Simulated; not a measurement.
# Pulling apart: 1-atom Ag bridge, between Ag (111) faces with pyramids, part 5 of 7

When does the contact break, and what does it conduct before?

DFT PBE, plane waves, PAW; relaxation of a junction, electrodes held but for their tips (the session's first sound run).

So far, conductance of the junction (G₀): step 3 (the open system, displacement 0 Å) 0.915; step 5 (displacement 0.3 Å) 0.913; step 7 (displacement 0.6 Å) 0.911; step 9 (displacement 0.9 Å) 0.907; step 11 (displacement 1.2 Å) 0.590.

### Step 12. Relaxing the junction, displacement 1.5 Å

This step: DFT PBE, plane waves, PAW; relaxation of a junction, electrodes held but for their tips.

The electrodes are moved to a displacement of 1.5 Å, starting from the last relaxed geometry, with the added length put in thirds behind each tip atom and into one gap between the tips; the free atoms then relax.

The cell differs from the one that the last finished run ended in (c 27.711 → 28.011 Å).

input.yaml reads:

```yaml
crystal:
  lattice:
    - [8.8034794258, 0.0, 0.0]
    - [4.4017397129, 7.6240368244, 0.0]
    - [0.0, 0.0, 28.0106797033]
  atoms:
    - { symbol: Ag, position: [0.722222222, 0.722222222, 0.0] }
    - { symbol: Ag, position: [0.722222222, 0.055555556, 0.0] }
    - { symbol: Ag, position: [0.722222222, 0.388888889, 0.0] }
    - { symbol: Ag, position: [0.055555556, 0.722222222, 0.0] }
    - { symbol: Ag, position: [0.055555556, 0.055555556, 0.0] }
    - { symbol: Ag, position: [0.055555556, 0.388888889, 0.0] }
    - { symbol: Ag, position: [0.388888889, 0.722222222, 0.0] }
    - { symbol: Ag, position: [0.388888889, 0.055555556, 0.0] }
    - { symbol: Ag, position: [0.388888889, 0.388888889, 0.0] }
    - { symbol: Ag, position: [0.833333334, 0.833333333, 0.085538932] }
    - { symbol: Ag, position: [0.833333333, 0.166666667, 0.085538932] }
    - { symbol: Ag, position: [0.833333333, 0.5, 0.085538932] }
    - { symbol: Ag, position: [0.166666667, 0.833333333, 0.085538932] }
    - { symbol: Ag, position: [0.166666667, 0.166666667, 0.085538932] }
    - { symbol: Ag, position: [0.166666667, 0.5, 0.085538932] }
    - { symbol: Ag, position: [0.5, 0.833333333, 0.085538932] }
    - { symbol: Ag, position: [0.5, 0.166666667, 0.085538932] }
    - { symbol: Ag, position: [0.5, 0.5, 0.085538932] }
    - { symbol: Ag, position: [0.944444444, 0.944444444, 0.171077863] }
    - { symbol: Ag, position: [0.944444444, 0.277777778, 0.171077863] }
    - { symbol: Ag, position: [0.944444444, 0.611111111, 0.171077863] }
    - { symbol: Ag, position: [0.277777778, 0.944444444, 0.171077863] }
    - { symbol: Ag, position: [0.277777778, 0.277777778, 0.171077863] }
    - { symbol: Ag, position: [0.277777778, 0.611111111, 0.171077863] }
    - { symbol: Ag, position: [0.611111112, 0.944444444, 0.171077863] }
    - { symbol: Ag, position: [0.611111111, 0.277777778, 0.171077863] }
    - { symbol: Ag, position: [0.611111111, 0.611111111, 0.171077863] }
    - { symbol: Ag, position: [0.391741992, 0.391737884, 0.252927722] }
    - { symbol: Ag, position: [0.716531777, 0.391736111, 0.252927058] }
    - { symbol: Ag, position: [0.391741097, 0.716525887, 0.252927388] }
    - { symbol: Ag, position: [0.500021779, 0.499999926, 0.339951816] }
    - { symbol: Ag, position: [0.50002127, 0.500000024, 0.436825567] }
    - { symbol: Ag, position: [0.50001598, 0.500000003, 0.575486431] }
    - { symbol: Ag, position: [0.608352168, 0.608349142, 0.661443524] }
    - { symbol: Ag, position: [0.283309556, 0.608346739, 0.661443021] }
    - { symbol: Ag, position: [0.608350967, 0.283304121, 0.661443271] }
    - { symbol: Ag, position: [0.388888889, 0.388888889, 0.743383204] }
    - { symbol: Ag, position: [0.388888889, 0.722222222, 0.743383204] }
    - { symbol: Ag, position: [0.388888889, 0.055555556, 0.743383204] }
    - { symbol: Ag, position: [0.722222222, 0.388888889, 0.743383204] }
    - { symbol: Ag, position: [0.722222222, 0.722222222, 0.743383204] }
    - { symbol: Ag, position: [0.722222222, 0.055555556, 0.743383204] }
    - { symbol: Ag, position: [0.055555556, 0.388888889, 0.743383204] }
    - { symbol: Ag, position: [0.055555556, 0.722222222, 0.743383204] }
    - { symbol: Ag, position: [0.055555556, 0.055555556, 0.743383204] }
    - { symbol: Ag, position: [0.5, 0.5, 0.828922137] }
    - { symbol: Ag, position: [0.5, 0.833333333, 0.828922137] }
    - { symbol: Ag, position: [0.5, 0.166666667, 0.828922137] }
    - { symbol: Ag, position: [0.833333333, 0.5, 0.828922137] }
    - { symbol: Ag, position: [0.833333334, 0.833333333, 0.828922137] }
    - { symbol: Ag, position: [0.833333333, 0.166666667, 0.828922137] }
    - { symbol: Ag, position: [0.166666667, 0.5, 0.828922137] }
    - { symbol: Ag, position: [0.166666667, 0.833333333, 0.828922137] }
    - { symbol: Ag, position: [0.166666667, 0.166666667, 0.828922137] }
    - { symbol: Ag, position: [0.611111111, 0.611111111, 0.914461068] }
    - { symbol: Ag, position: [0.611111112, 0.944444444, 0.914461068] }
    - { symbol: Ag, position: [0.611111111, 0.277777778, 0.914461068] }
    - { symbol: Ag, position: [0.944444444, 0.611111111, 0.914461068] }
    - { symbol: Ag, position: [0.944444444, 0.944444444, 0.914461068] }
    - { symbol: Ag, position: [0.944444444, 0.277777778, 0.914461068] }
    - { symbol: Ag, position: [0.277777778, 0.611111111, 0.914461068] }
    - { symbol: Ag, position: [0.277777778, 0.944444444, 0.914461068] }
    - { symbol: Ag, position: [0.277777778, 0.277777778, 0.914461068] }
kpoints:
  mp_grid: { grid: [2, 2, 1] }
scf:
  occupations: { method: fermi_dirac, width: 0.1 }
hamiltonian:
  xc: pbe
relax:
  constraints:
    - { sites: [0, 1, 2, 3, 4, 5, 6, 7, 8, 9, 10, 11, 12, 13, 14, 15, 16, 17, 18, 19, 20, 21, 22, 23, 24, 25, 26, 36, 37, 38, 39, 40, 41, 42, 43, 44, 45, 46, 47, 48, 49, 50, 51, 52, 53, 54, 55, 56, 57, 58, 59, 60, 61, 62] }
  f_tol: 0.05
  max_steps: 45
```

Launch:

```
> dft run input.yaml --threads 16 --pin off --max-ram 61440MiB --backend cuda --events-out ev --progress --plain --runs-dir out --max-vram 78GiB
```

Numbers of over 12 decimals in the logs are rounded to 6 here.

The program printed:

```text
[...]
Crystal: 63 atoms, lattice volume = 1880.022 Å³
Basis set: ecut = 420 eV, 36759 PW (Γ), exchange–correlation on 120×120×384 points (8 copies of the dense FFT grid, shifted against one another)
Bands: 719, of which v1, the nominal top of the filled ones, is band 599 counted from 1 (598 counted from 0)
Symmetry: 1 space group operations
[...]
k-points: 4
[...]
- { symbol: Ag, position: [0.055556, 0.722222, 0.0] }
    - { symbol: Ag, position: [0.055556, 0.055555556, 0.0] }
    - { symbol: Ag, position: [0.055556, 0.388888889, 0.0] }
    - { symbol: Ag, position: [0.388889, 0.722222, 0.0] }
    - { symbol: Ag, position: [0.388888889, 0.055555556, 0.0] }
[...]
- { symbol: Ag, position: [0.944444, 0.277777778, 0.914461068] }
    - { symbol: Ag, position: [0.277778, 0.611111111, 0.914461068] }
    - { symbol: Ag, position: [0.277778, 0.944444444, 0.914461068] }
    - { symbol: Ag, position: [0.277778, 0.277777778, 0.914461068] }
[key lines of the parts left out:]
SCF converged after 5 iterations
```

The job ended after 8 s (1 × NVIDIA GB200 with 16 threads of Arm Neoverse V2, shared host; peak memory 1.6 GiB; 23 s of CPU time).

The largest force component on a free atom ends at 0.041 eV/Å, under the limit of 0.05. The apex atoms end 6.96 Å apart, and their nearest bridge atoms lie at 2.64 Å (Ag–Ag) and 4.32 Å (Ag–Ag).

### Step 13. Transmission, displacement 1.5 Å

This step: DFT PBE, plane waves, PAW; transmission of a junction between electrodes.

The transmission is computed for this geometry in the same way.

Changes to input.yaml since step 12:

```diff
@@ -33,11 +33,11 @@
     - { symbol: Ag, position: [0.611111111, 0.611111111, 0.171077863] }
-    - { symbol: Ag, position: [0.391741992, 0.391737884, 0.252927722] }
-    - { symbol: Ag, position: [0.716531777, 0.391736111, 0.252927058] }
-    - { symbol: Ag, position: [0.391741097, 0.716525887, 0.252927388] }
-    - { symbol: Ag, position: [0.500021779, 0.499999926, 0.339951816] }
-    - { symbol: Ag, position: [0.50002127, 0.500000024, 0.436825567] }
-    - { symbol: Ag, position: [0.50001598, 0.500000003, 0.575486431] }
-    - { symbol: Ag, position: [0.608352168, 0.608349142, 0.661443524] }
-    - { symbol: Ag, position: [0.283309556, 0.608346739, 0.661443021] }
-    - { symbol: Ag, position: [0.608350967, 0.283304121, 0.661443271] }
+    - { symbol: Ag, position: [0.3909347231, 0.3909350898, 0.2520350157] }
+    - { symbol: Ag, position: [0.7181302288, 0.3909347743, 0.2520353236] }
+    - { symbol: Ag, position: [0.3909345004, 0.7181303965, 0.2520352266] }
+    - { symbol: Ag, position: [0.4999989338, 0.4999999717, 0.3333339926] }
+    - { symbol: Ag, position: [0.5000009041, 0.5000001708, 0.4276510675] }
+    - { symbol: Ag, position: [0.4999997693, 0.4999999387, 0.5818107063] }
+    - { symbol: Ag, position: [0.609279657, 0.60927961, 0.6622094215] }
+    - { symbol: Ag, position: [0.2814414906, 0.6092792804, 0.6622096777] }
+    - { symbol: Ag, position: [0.6092794858, 0.2814411293, 0.6622095677] }
     - { symbol: Ag, position: [0.388888889, 0.388888889, 0.743383204] }
@@ -70,3 +70,3 @@
 kpoints:
-  mp_grid: { grid: [2, 2, 1] }
+  mp_grid: { grid: [4, 4, 1] }
 scf:
@@ -75,6 +75,10 @@
   xc: pbe
-relax:
-  constraints:
-    - { sites: [0, 1, 2, 3, 4, 5, 6, 7, 8, 9, 10, 11, 12, 13, 14, 15, 16, 17, 18, 19, 20, 21, 22, 23, 24, 25, 26, 36, 37, 38, 39, 40, 41, 42, 43, 44, 45, 46, 47, 48, 49, 50, 51, 52, 53, 54, 55, 56, 57, 58, 59, 60, 61, 62] }
-  f_tol: 0.05
-  max_steps: 45
+output:
+  transmission:
+    leads: [[54, 0]]
+    e_range: [-0.42, 0.42]
+    de: 0.035
+    kmesh: [4, 4]
+  write_potential: true
+  write_density: true
+  volumetric_format: npy
```

The program printed:

```text
Warning: the atoms were moved onto the symmetric positions of the space group found under crystal.symmetry.tolerance 1.0e-5 (fractional; no operation is sought that the atoms, as they stand in a round, miss by more than twice it, and no atom is moved by as much as it), and the run uses the moved positions. Before a round's move an operation carried an atom to 1.90e-5 Å from where it should land, the largest such dist [...]
[...]
SCF 1 converged in 9 iterations: F = -478193.509955 eV  dr2 = 2.54e-8
[...]
SCF converged after 9 iterations
[...]
--- Transmission ---
  basis      : 583 plane waves across, 35 finite elements along
  points     : 4, standing for a mesh of 4 x 4
  on the GPU : 4 of these points
[...]
filled         : 9.7 meV over the level at which it is neutral
    channels       : 7.687500e0 a spin
[...]
junction   : crystal 0 to crystal 0, -0.50 to 25.11 Å
    transmission   : 2.952861e-1 a spin
[...]
resistance     : 2.8185e-2 Ω µm² beyond half of each lead's own
```

It took 46 s on 1 × NVIDIA GB200 with 16 threads; peak memory 6.5 GiB.

Table of transmission, one spin by energy, zero at the Fermi level:

energy (eV), transmission, one spin and a bar from the least value:
```
   -0.420      0.268 ##
   -0.385      0.274 ####
   -0.350      0.275 ####
   -0.315      0.281 ######
   -0.280      0.281 ######
   -0.245      0.288 ########
   -0.210      0.278 #####
   -0.175      0.279 #####
   -0.140      0.281 ######
   -0.105      0.284 #######
   -0.070      0.287 ########
   -0.035      0.291 #########
    0.000      0.295 ##########
    0.035      0.300 ###########
    0.070      0.304 ############
    0.105      0.310 ##############
    0.140      0.316 ################
    0.175      0.272 ###
    0.210      0.323 ##################
    0.245      0.305 #############
    0.280      0.261 
    0.315      0.284 #######
    0.350      0.315 ################
    0.385      0.347 ########################
    0.420      0.366 ##############################
```

The conductance is 0.296 G₀. The conductance is 0.50 times that of the last run that gave one. The lead's Hamiltonian steps by 27.3 meV, which the program calls too much for a lead. The largest term of the program's error estimate is 43 %, from the k-mesh.

### Step 14. Relaxation of the scattering region, displacement 1.9 Å

This step: DFT PBE, plane waves, PAW; relaxation of a junction, electrodes held but for their tips.

The electrodes are moved to a displacement of 1.9 Å, starting from the last relaxed geometry, with the added length put in thirds behind each tip atom and into one gap between the tips; the free atoms then relax.

The cell differs from the one that the last finished run ended in (c 28.011 → 28.411 Å).

input.yaml reads:

```yaml
crystal:
  lattice:
    - [8.8034794258, 0.0, 0.0]
    - [4.4017397129, 7.6240368244, 0.0]
    - [0.0, 0.0, 28.4106797033]
  atoms:
    - { symbol: Ag, position: [0.722222222, 0.722222222, 0.0] }
    - { symbol: Ag, position: [0.722222222, 0.055555556, 0.0] }
    - { symbol: Ag, position: [0.722222222, 0.388888889, 0.0] }
    - { symbol: Ag, position: [0.055555556, 0.722222222, 0.0] }
    - { symbol: Ag, position: [0.055555556, 0.055555556, 0.0] }
    - { symbol: Ag, position: [0.055555556, 0.388888889, 0.0] }
    - { symbol: Ag, position: [0.388888889, 0.722222222, 0.0] }
    - { symbol: Ag, position: [0.388888889, 0.055555556, 0.0] }
    - { symbol: Ag, position: [0.388888889, 0.388888889, 0.0] }
    - { symbol: Ag, position: [0.833333334, 0.833333333, 0.084334611] }
    - { symbol: Ag, position: [0.833333333, 0.166666667, 0.084334611] }
    - { symbol: Ag, position: [0.833333333, 0.5, 0.084334611] }
    - { symbol: Ag, position: [0.166666667, 0.833333333, 0.084334611] }
    - { symbol: Ag, position: [0.166666667, 0.166666667, 0.084334611] }
    - { symbol: Ag, position: [0.166666667, 0.5, 0.084334611] }
    - { symbol: Ag, position: [0.5, 0.833333333, 0.084334611] }
    - { symbol: Ag, position: [0.5, 0.166666667, 0.084334611] }
    - { symbol: Ag, position: [0.5, 0.5, 0.084334611] }
    - { symbol: Ag, position: [0.944444444, 0.944444444, 0.168669221] }
    - { symbol: Ag, position: [0.944444444, 0.277777778, 0.168669221] }
    - { symbol: Ag, position: [0.944444444, 0.611111111, 0.168669221] }
    - { symbol: Ag, position: [0.277777778, 0.944444444, 0.168669221] }
    - { symbol: Ag, position: [0.277777778, 0.277777778, 0.168669221] }
    - { symbol: Ag, position: [0.277777778, 0.611111111, 0.168669221] }
    - { symbol: Ag, position: [0.611111112, 0.944444444, 0.168669221] }
    - { symbol: Ag, position: [0.611111111, 0.277777778, 0.168669221] }
    - { symbol: Ag, position: [0.611111111, 0.611111111, 0.168669221] }
    - { symbol: Ag, position: [0.390934723, 0.39093509, 0.248486561] }
    - { symbol: Ag, position: [0.718130229, 0.390934774, 0.248486865] }
    - { symbol: Ag, position: [0.3909345, 0.718130396, 0.248486769] }
    - { symbol: Ag, position: [0.499998934, 0.499999972, 0.333333983] }
    - { symbol: Ag, position: [0.500000904, 0.500000171, 0.426323148] }
    - { symbol: Ag, position: [0.499999769, 0.499999939, 0.583005411] }
    - { symbol: Ag, position: [0.609279657, 0.60927961, 0.666965247] }
    - { symbol: Ag, position: [0.281441491, 0.60927928, 0.666965499] }
    - { symbol: Ag, position: [0.609279486, 0.281441129, 0.666965391] }
    - { symbol: Ag, position: [0.388888889, 0.388888889, 0.746996166] }
    - { symbol: Ag, position: [0.388888889, 0.722222222, 0.746996166] }
    - { symbol: Ag, position: [0.388888889, 0.055555556, 0.746996166] }
    - { symbol: Ag, position: [0.722222222, 0.388888889, 0.746996166] }
    - { symbol: Ag, position: [0.722222222, 0.722222222, 0.746996166] }
    - { symbol: Ag, position: [0.722222222, 0.055555556, 0.746996166] }
    - { symbol: Ag, position: [0.055555556, 0.388888889, 0.746996166] }
    - { symbol: Ag, position: [0.055555556, 0.722222222, 0.746996166] }
    - { symbol: Ag, position: [0.055555556, 0.055555556, 0.746996166] }
    - { symbol: Ag, position: [0.5, 0.5, 0.831330779] }
    - { symbol: Ag, position: [0.5, 0.833333333, 0.831330779] }
    - { symbol: Ag, position: [0.5, 0.166666667, 0.831330779] }
    - { symbol: Ag, position: [0.833333333, 0.5, 0.831330779] }
    - { symbol: Ag, position: [0.833333334, 0.833333333, 0.831330779] }
    - { symbol: Ag, position: [0.833333333, 0.166666667, 0.831330779] }
    - { symbol: Ag, position: [0.166666667, 0.5, 0.831330779] }
    - { symbol: Ag, position: [0.166666667, 0.833333333, 0.831330779] }
    - { symbol: Ag, position: [0.166666667, 0.166666667, 0.831330779] }
    - { symbol: Ag, position: [0.611111111, 0.611111111, 0.915665389] }
    - { symbol: Ag, position: [0.611111112, 0.944444444, 0.915665389] }
    - { symbol: Ag, position: [0.611111111, 0.277777778, 0.915665389] }
    - { symbol: Ag, position: [0.944444444, 0.611111111, 0.915665389] }
    - { symbol: Ag, position: [0.944444444, 0.944444444, 0.915665389] }
    - { symbol: Ag, position: [0.944444444, 0.277777778, 0.915665389] }
    - { symbol: Ag, position: [0.277777778, 0.611111111, 0.915665389] }
    - { symbol: Ag, position: [0.277777778, 0.944444444, 0.915665389] }
    - { symbol: Ag, position: [0.277777778, 0.277777778, 0.915665389] }
kpoints:
  mp_grid: { grid: [2, 2, 1] }
scf:
  occupations: { method: fermi_dirac, width: 0.1 }
hamiltonian:
  xc: pbe
relax:
  constraints:
    - { sites: [0, 1, 2, 3, 4, 5, 6, 7, 8, 9, 10, 11, 12, 13, 14, 15, 16, 17, 18, 19, 20, 21, 22, 23, 24, 25, 26, 36, 37, 38, 39, 40, 41, 42, 43, 44, 45, 46, 47, 48, 49, 50, 51, 52, 53, 54, 55, 56, 57, 58, 59, 60, 61, 62] }
  f_tol: 0.05
  max_steps: 45
```

The program printed:

```text
[...]
SCF 1 converged in 7 iterations: F = -478191.749622 eV  dr2 = 1.67e-5
[...]
relax step   1: F+E_penalty+E_count = -478191.74962246 eV  Δ(F+E_penalty+E_count) = +0.000e0 eV  max|allowed force component| = 5.402e-1 eV/Å  Δτ_max = 0.0000 Å  (7 SCF iters, dr2 threshold 6.25e-5 eV, accepted)
[...]
- { symbol: Ag, position: [0.722222222, 0.388888889, 0.0] }
    - { symbol: Ag, position: [0.055556, 0.722222, 0.0] }
    - { symbol: Ag, position: [0.055556, 0.055556, 0.0] }
    - { symbol: Ag, position: [0.055556, 0.388889, 0.0] }
    - { symbol: Ag, position: [0.388889, 0.722222, 0.0] }
    - { symbol: Ag, position: [0.388889, 0.055556, 0.0] }
[...]
- { symbol: Ag, position: [0.944444, 0.277777778, 0.915665389] }
    - { symbol: Ag, position: [0.277778, 0.611111, 0.915665389] }
    - { symbol: Ag, position: [0.277778, 0.944444, 0.915665389] }
    - { symbol: Ag, position: [0.277778, 0.277777778, 0.915665389] }
[key lines of the parts left out:]
SCF converged after 6 iterations
```

The job ended after 3.4 s (1 × NVIDIA GB200 with 16 threads; peak memory 1.6 GiB).

The largest force component on a free atom ends at 0.013 eV/Å, under the limit of 0.05. The apex atoms end 7.44 Å apart, and their nearest bridge atoms lie at 2.62 Å (Ag–Ag) and 4.81 Å (Ag–Ag).

(Continued in part 6 of 7.)

[Logs are printed without paths, hosts, clocks, repeated set-up lines and the standing remarks that a program may print on its own settings, such as how far it seeks lower states.]

[Hosts, paths, dates, database ids (printed as entryN), source tags and the programs' standing remarks are cut or masked in the printed files.]
